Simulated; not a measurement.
# Re(0001) / 3 layers Os(0001) / Re(0001): conductance against the plane-wave cutoff, part 2 of 2

Wanted: the least effort in the plane-wave cutoff that serves for the transmission of Re(0001) / 3 layers Os(0001) / Re(0001).

unnamed code; plane-wave DFT, PBE, PAW files; ballistic transport by layer matching (Landauer), zero bias.

So far: Starting point; Rung 1; Rung 2; Rung 3; Rung 4; Rung 5.

## (7) Rung 6

This rung of a ladder sets the plane-wave cutoff to 420 eV.

input.yaml reads:

```yaml
crystal:
  lattice:
    - [2.7608, 0.0, 0.0]
    - [-1.3804, 2.3909229348, 0.0]
    - [0.0, 0.0, 26.4167271554]
  atoms:
    - { symbol: Re, position: [0.3333333333, 0.6666666667, 0.0421910706] }
    - { symbol: Re, position: [0.6666666667, 0.3333333333, 0.1265732118] }
    - { symbol: Re, position: [0.3333333333, 0.6666666667, 0.2109553529] }
    - { symbol: Re, position: [0.6666666667, 0.3333333333, 0.2953374941] }
    - { symbol: Os, position: [0.3333333333, 0.6666666667, 0.3776220196] }
    - { symbol: Os, position: [0.6666666667, 0.3333333333, 0.4578089294] }
    - { symbol: Os, position: [0.3333333333, 0.6666666667, 0.5379958392] }
    - { symbol: Re, position: [0.6666666667, 0.3333333333, 0.6202803647] }
    - { symbol: Re, position: [0.3333333333, 0.6666666667, 0.7046625059] }
    - { symbol: Re, position: [0.6666666667, 0.3333333333, 0.7890446471] }
    - { symbol: Re, position: [0.3333333333, 0.6666666667, 0.8734267882] }
    - { symbol: Re, position: [0.6666666667, 0.3333333333, 0.9578089294] }
kpoints:
  mp_grid: { grid: [13, 13, 1] }
hamiltonian:
  xc: pbe
scf:
  occupations: { method: fermi_dirac, width: 0.1 }
output:
  transmission:
    leads: [[0, 2]]
    kmesh: [20, 20]
    e_range: [-0.27, 0.27]
    de: 0.036
basis:
  ecutwfc: 420
```

On the command line:

```bash
$ dft run input.yaml --threads 4 --pin off --max-ram 8192MiB --backend cpu --events-out ev --progress --plain --runs-dir out
```

Numbers of over 12 decimals in the logs are rounded to 6 here.

Output:

```text
[...]
Crystal: 12 atoms, lattice volume = 174.373 Å³
Basis set: ecut = 420 eV, 3419 PW (Γ)
Bands: 110, of which v1, the nominal top of the filled ones, is band 92 counted from 1 (91 counted from 0)
Symmetry: 12 space group operations
[...]
k-points: 21 of 169 (time reversal used)
[...]
SCF iter   1: F=—  HF=-131966.711836 eV  |F-HF|=—  |Δ(HF+E_count)|=         —  Δρ=1.70e-2  dr2=1.58e1  ethr=1.77e-3  ⟨swp⟩=5.0  Hψ=7355  notcnv=0
[...]
SCF iter   8: F=-131966.561206 eV  HF=-131966.561206 eV  |F-HF|=1.11e-9  |Δ(HF+E_count)|=   5.09e-9  Δρ=7.11e-7  dr2=1.52e-9  ethr=3.12e-11  ⟨swp⟩=1.0  Hψ=5637  notcnv=0
SCF 1 converged in 8 iterations: F = -131966.561206 eV  dr2 = 1.52e-9
[...]
transmission: 203 of 2024 steps passed
transmission: 405 of 2024 steps passed
[...]
transmission: 2024 of 2024 steps passed
SCF converged after 8 iterations
Free energy (F): -131966.561206 eV
[...]
Internal energy: -131966.253907 eV  (E = F + TS)
E sigma→0 (E₀):  -131966.407556 eV
Entropy (-TS):   -0.307300 eV (-25.608 meV/atom)
Fermi energy:    24.468911 eV
[...]
--- Band table (eV; the first three rows and the last of 21) ---
  k-point 0: bands = [... 88 lower, 23.2302, 23.4373, 23.4373, 23.5960, 23.5960, 23.6683, 23.6683, 24.1197, ... 14 higher]
  k-point 1: bands = [... 88 lower, 23.2215, 23.4183, 23.4337, 23.4843, 23.4912, 23.6976, 23.8682, 23.9078, ... 14 higher]
  k-point 2: bands = [... 88 lower, 23.4983, 23.5736, 23.5934, 23.6030, 23.7159, 23.8109, 23.8706, 23.9527, ... 14 higher]
  k-point 20: bands = [... 88 lower, 24.3197, 24.3452, 24.3576, 25.2303, 25.2787, 26.0347, 26.4006, 26.6109, ... 14 higher]
--- Transmission ---
  basis      : 55 plane waves across, 46 finite elements along
  points     : 44, standing for a mesh of 20 x 20
[...]
filled         : 0.8 meV over the level at which it is neutral
    channels       : 1.345000e0 a spin
[...]
slowest decay  : 0.0594 /Å at (0.1000, 0.1000)
  junction   : crystal 0 to crystal 0, -0.70 to 21.26 Å
    transmission   : 9.980987e-1 a spin
[...]
resistance     : 2.3408e-4 Ω µm² beyond half of each lead's own
```

Elapsed: 56 s, on 4 threads of Arm Neoverse V1, shared host; peak memory 0.82 GiB; 2.6 min of CPU time.

Numbers from this step:

```yaml
free_energy: -131966.5612 eV
energy_at_zero_smearing: -131966.4076 eV
fermi_energy: 24.47 eV
cell_area: 6.601 Å²
step_of_the_lead_s_potential: 8 meV
ballistic_conductance_of_the_lead: 1.56e15 S/m²
estimated_errors_of_the_lead_s_conductance: 0, 9.7, 0 % (band edges, k-mesh, distance from neutral)
lead_conductance_per_cell: 1.330 G₀
conductance_of_the_junction: 1.14e15 S/m²
junction_conductance_per_cell: 0.9746 G₀
estimated_errors_of_the_junction_s_conductance: 0.1, 0, 6.1, 2.8, 0 % (energy step, band edges, k-mesh, leads' steps, distance from neutral)
area_resistance_that_the_stack_adds_contact_term_taken_off_spin_by_spin: 0.2341 fΩ m²
```

Per spin. Transmission, zone mean against energy, zero at the Fermi level:

| energy (eV) | transmission, zone mean |
| --- | --- |
| -0.270 | 0.966 |
| -0.234 | 0.952 |
| -0.198 | 0.930 |
| -0.162 | 0.893 |
| -0.126 | 0.936 |
| -0.090 | 0.933 |
| -0.054 | 0.976 |
| -0.018 | 0.973 |
| 0.018 | 0.998 |
| 0.054 | 0.962 |
| 0.090 | 0.971 |
| 0.126 | 0.973 |
| 0.162 | 0.953 |
| 0.198 | 0.938 |
| 0.234 | 0.894 |
| 0.270 | 0.940 |

The lead's potential steps by 8 meV from period to period, small in itself. The program estimates the junction's conductance to 6.1 % from the k-mesh, 0 % from the leads' distance from neutral and 2.8 % from their steps.

## (8) Rung 7

This rung of a ladder sets the plane-wave cutoff to 500 eV.

Edit input.yaml of step 7 so:

```diff
@@ -31,2 +31,2 @@
 basis:
-  ecutwfc: 420
+  ecutwfc: 500
```

Output:

```text
[...]
Crystal: 12 atoms, lattice volume = 174.373 Å³
Basis set: ecut = 500 eV, 4297 PW (Γ)
Bands: 110, of which v1, the nominal top of the filled ones, is band 92 counted from 1 (91 counted from 0)
Symmetry: 12 space group operations
[...]
k-points: 21 of 169 (time reversal used)
[...]
--- Transmission ---
  basis      : 73 plane waves across, 45 finite elements along
  points     : 44, standing for a mesh of 20 x 20
[...]
filled         : 0.7 meV over the level at which it is neutral
    channels       : 1.345000e0 a spin
[...]
slowest decay  : 0.0594 /Å at (0.1000, 0.1000)
  junction   : crystal 0 to crystal 0, -0.70 to 21.26 Å
    transmission   : 9.977602e-1 a spin
[...]
resistance     : 2.3416e-4 Ω µm² beyond half of each lead's own
[key lines of the parts left out:]
SCF converged after 8 iterations
Free energy (F): -131966.593227 eV
Fermi energy:    24.468875 eV
```

It took 79 s on 4 threads; peak memory 0.99 GiB.

This step gave:

```yaml
free_energy: -131966.5932 eV
energy_at_zero_smearing: -131966.4396 eV
junction_conductance_per_cell: 0.9745 G₀
estimated_errors_of_the_junction_s_conductance: 0.2, 0.1, 6.1, 4.3, 0 % (energy step, band edges, k-mesh, leads' steps, distance from neutral)
area_resistance_that_the_stack_adds_contact_term_taken_off_spin_by_spin: 0.2342 fΩ m²
```

Per spin. Table of transmission, zone mean by energy, zero at the Fermi level:

| energy (eV) | transmission, zone mean |
| --- | --- |
| -0.270 | 0.965 |
| -0.234 | 0.952 |
| -0.198 | 0.940 |
| -0.162 | 0.893 |
| -0.126 | 0.936 |
| -0.090 | 0.934 |
| -0.054 | 0.976 |
| -0.018 | 0.973 |
| 0.018 | 0.998 |
| 0.054 | 0.962 |
| 0.090 | 0.971 |
| 0.126 | 0.973 |
| 0.162 | 0.953 |
| 0.198 | 0.938 |
| 0.234 | 0.894 |
| 0.270 | 0.940 |

The conductance of the junction is 1.1e15 S/m², 0.0087 % under the 1.1e15 S/m² of the last finished run, within the error estimates, leads' steps apart, of 6.1 and 6.1 %.

## (9) Rung 8

This rung of a ladder sets the plane-wave cutoff to 600 eV.

Edit input.yaml of step 8 so:

```diff
@@ -31,2 +31,2 @@
 basis:
-  ecutwfc: 500
+  ecutwfc: 600
```

Output:

```text
[...]
Crystal: 12 atoms, lattice volume = 174.373 Å³
Basis set: ecut = 600 eV, 5901 PW (Γ)
Bands: 110, of which v1, the nominal top of the filled ones, is band 92 counted from 1 (91 counted from 0)
Symmetry: 12 space group operations
[...]
k-points: 21 of 169 (time reversal used)
[...]
--- Transmission ---
  basis      : 85 plane waves across, 41 finite elements along
  points     : 44, standing for a mesh of 20 x 20
[...]
filled         : 0.7 meV over the level at which it is neutral
    channels       : 1.345000e0 a spin
[...]
slowest decay  : 0.0594 /Å at (0.1000, 0.1000)
  junction   : crystal 0 to crystal 0, -0.70 to 21.26 Å
    transmission   : 9.976374e-1 a spin
[...]
resistance     : 2.3421e-4 Ω µm² beyond half of each lead's own
[key lines of the parts left out:]
SCF converged after 8 iterations
Free energy (F): -131966.598946 eV
Fermi energy:    24.468847 eV
```

Run time: 79 s. Hardware: 4 threads; peak memory 1.2 GiB; 4.7 min of CPU time.

Numbers from this step:

| Quantity | Value |
| --- | --- |
| free energy | -131966.5989 eV |
| energy at zero smearing | -131966.4453 eV |
| lead conductance per cell | 1.329 G₀ |
| junction conductance per cell | 0.9744 G₀ |
| estimated errors of the junction's conductance | 0.1, 0.5, 6.1, 2.9, 0 % (energy step, band edges, k-mesh, leads' steps, distance from neutral) |

Per spin. The transmission, zone mean by energy, zero at the Fermi level:

| energy (eV) | transmission, zone mean |
| --- | --- |
| -0.270 | 0.965 |
| -0.234 | 0.952 |
| -0.198 | 0.941 |
| -0.162 | 0.893 |
| -0.126 | 0.936 |
| -0.090 | 0.934 |
| -0.054 | 0.976 |
| -0.018 | 0.973 |
| 0.018 | 0.998 |
| 0.054 | 0.962 |
| 0.090 | 0.971 |
| 0.126 | 0.973 |
| 0.162 | 0.953 |
| 0.198 | 0.938 |
| 0.234 | 0.894 |
| 0.270 | 0.940 |

The conductance of the junction is 1.1e15 S/m², 0.017 % under the 1.1e15 S/m² of the last finished run, within the error estimates, leads' steps apart, of 6.1 and 6.1 %.

## (10) The ladder

Times are for 4 threads of Arm Neoverse V1, shared host. The series side by side:

| no. | rung (eV) | conductance of the junction (S/m²) | area resistance that the stack adds (contact term taken off, spin by spin) (fΩ m²) | time | memory (GiB) |
| --- | --- | --- | --- | --- | --- |
| 1 | 420 | 1.14e15 | 0.2341 | 56 s | 0.82 |
| 2 | 500 | 1.14e15 | 0.2342 | 79 s | 0.99 |
| 3 | 600 | 1.14e15 | 0.2342 | 79 s | 1.2 |

The runs together. Table of transmission, zone mean by energy, zero at the Fermi level:

| energy (eV) | 420 | 500 = 600 |
| --- | --- | --- |
| -0.270 | 0.966 | 0.965 |
| -0.234 | 0.952 | 0.952 |
| -0.198 | 0.930 | 0.940 |
| -0.162 | 0.893 | 0.893 |
| -0.126 | 0.936 | 0.936 |
| -0.090 | 0.933 | 0.934 |
| -0.054 | 0.976 | 0.976 |
| -0.018 | 0.973 | 0.973 |
| 0.018 | 0.998 | 0.998 |
| 0.054 | 0.962 | 0.962 |
| 0.090 | 0.971 | 0.971 |
| 0.126 | 0.973 | 0.973 |
| 0.162 | 0.953 | 0.953 |
| 0.198 | 0.938 | 0.938 |
| 0.234 | 0.894 | 0.894 |
| 0.270 | 0.940 | 0.940 |

## (11) Outcome

```yaml
conductance_plane_wave_cutoff_420: 1.144×10¹⁵ S/m²
conductance_plane_wave_cutoff_500: 1.144×10¹⁵ S/m²
conductance_plane_wave_cutoff_600: 1.144×10¹⁵ S/m²
```

What this shows: Over the ladder the conductance spans 16 %. Distance from the last rung (600, 79 s): 150: 13 % in 15 s; 200: 2.6 % in 16 s; 250: 0.55 % in 27 s; 300: 0.079 % in 38 s; 360: 0.061 % in 45 s; 420: 0.026 % in 56 s; 500: 0.017 % in 79 s. From 250 on, every rung lies within 2 % of the last, at 34 % of its time. That rung is coarser than advised, so other results of it aren't to be trusted. The area resistance, a difference of two terms and so more sensitive, spans 0.234 to 0.234 fΩ m² over the rungs at advised settings. The last rung is a reference, not a proven limit, and errors from the settings that all rungs share don't show in this ladder. Spin-orbit coupling is left out, which matters for Os and Re. Os(0001) is stretched by 0.98 % in plane to fit Re(0001), at its own atomic volume.

[Logs are printed without paths, hosts, clocks, repeated set-up lines and the standing remarks that a program may print on its own settings, such as how far it seeks lower states.]

[Hosts, paths, dates, database ids (printed as entryN), source tags and the programs' standing remarks are cut or masked in the printed files.]
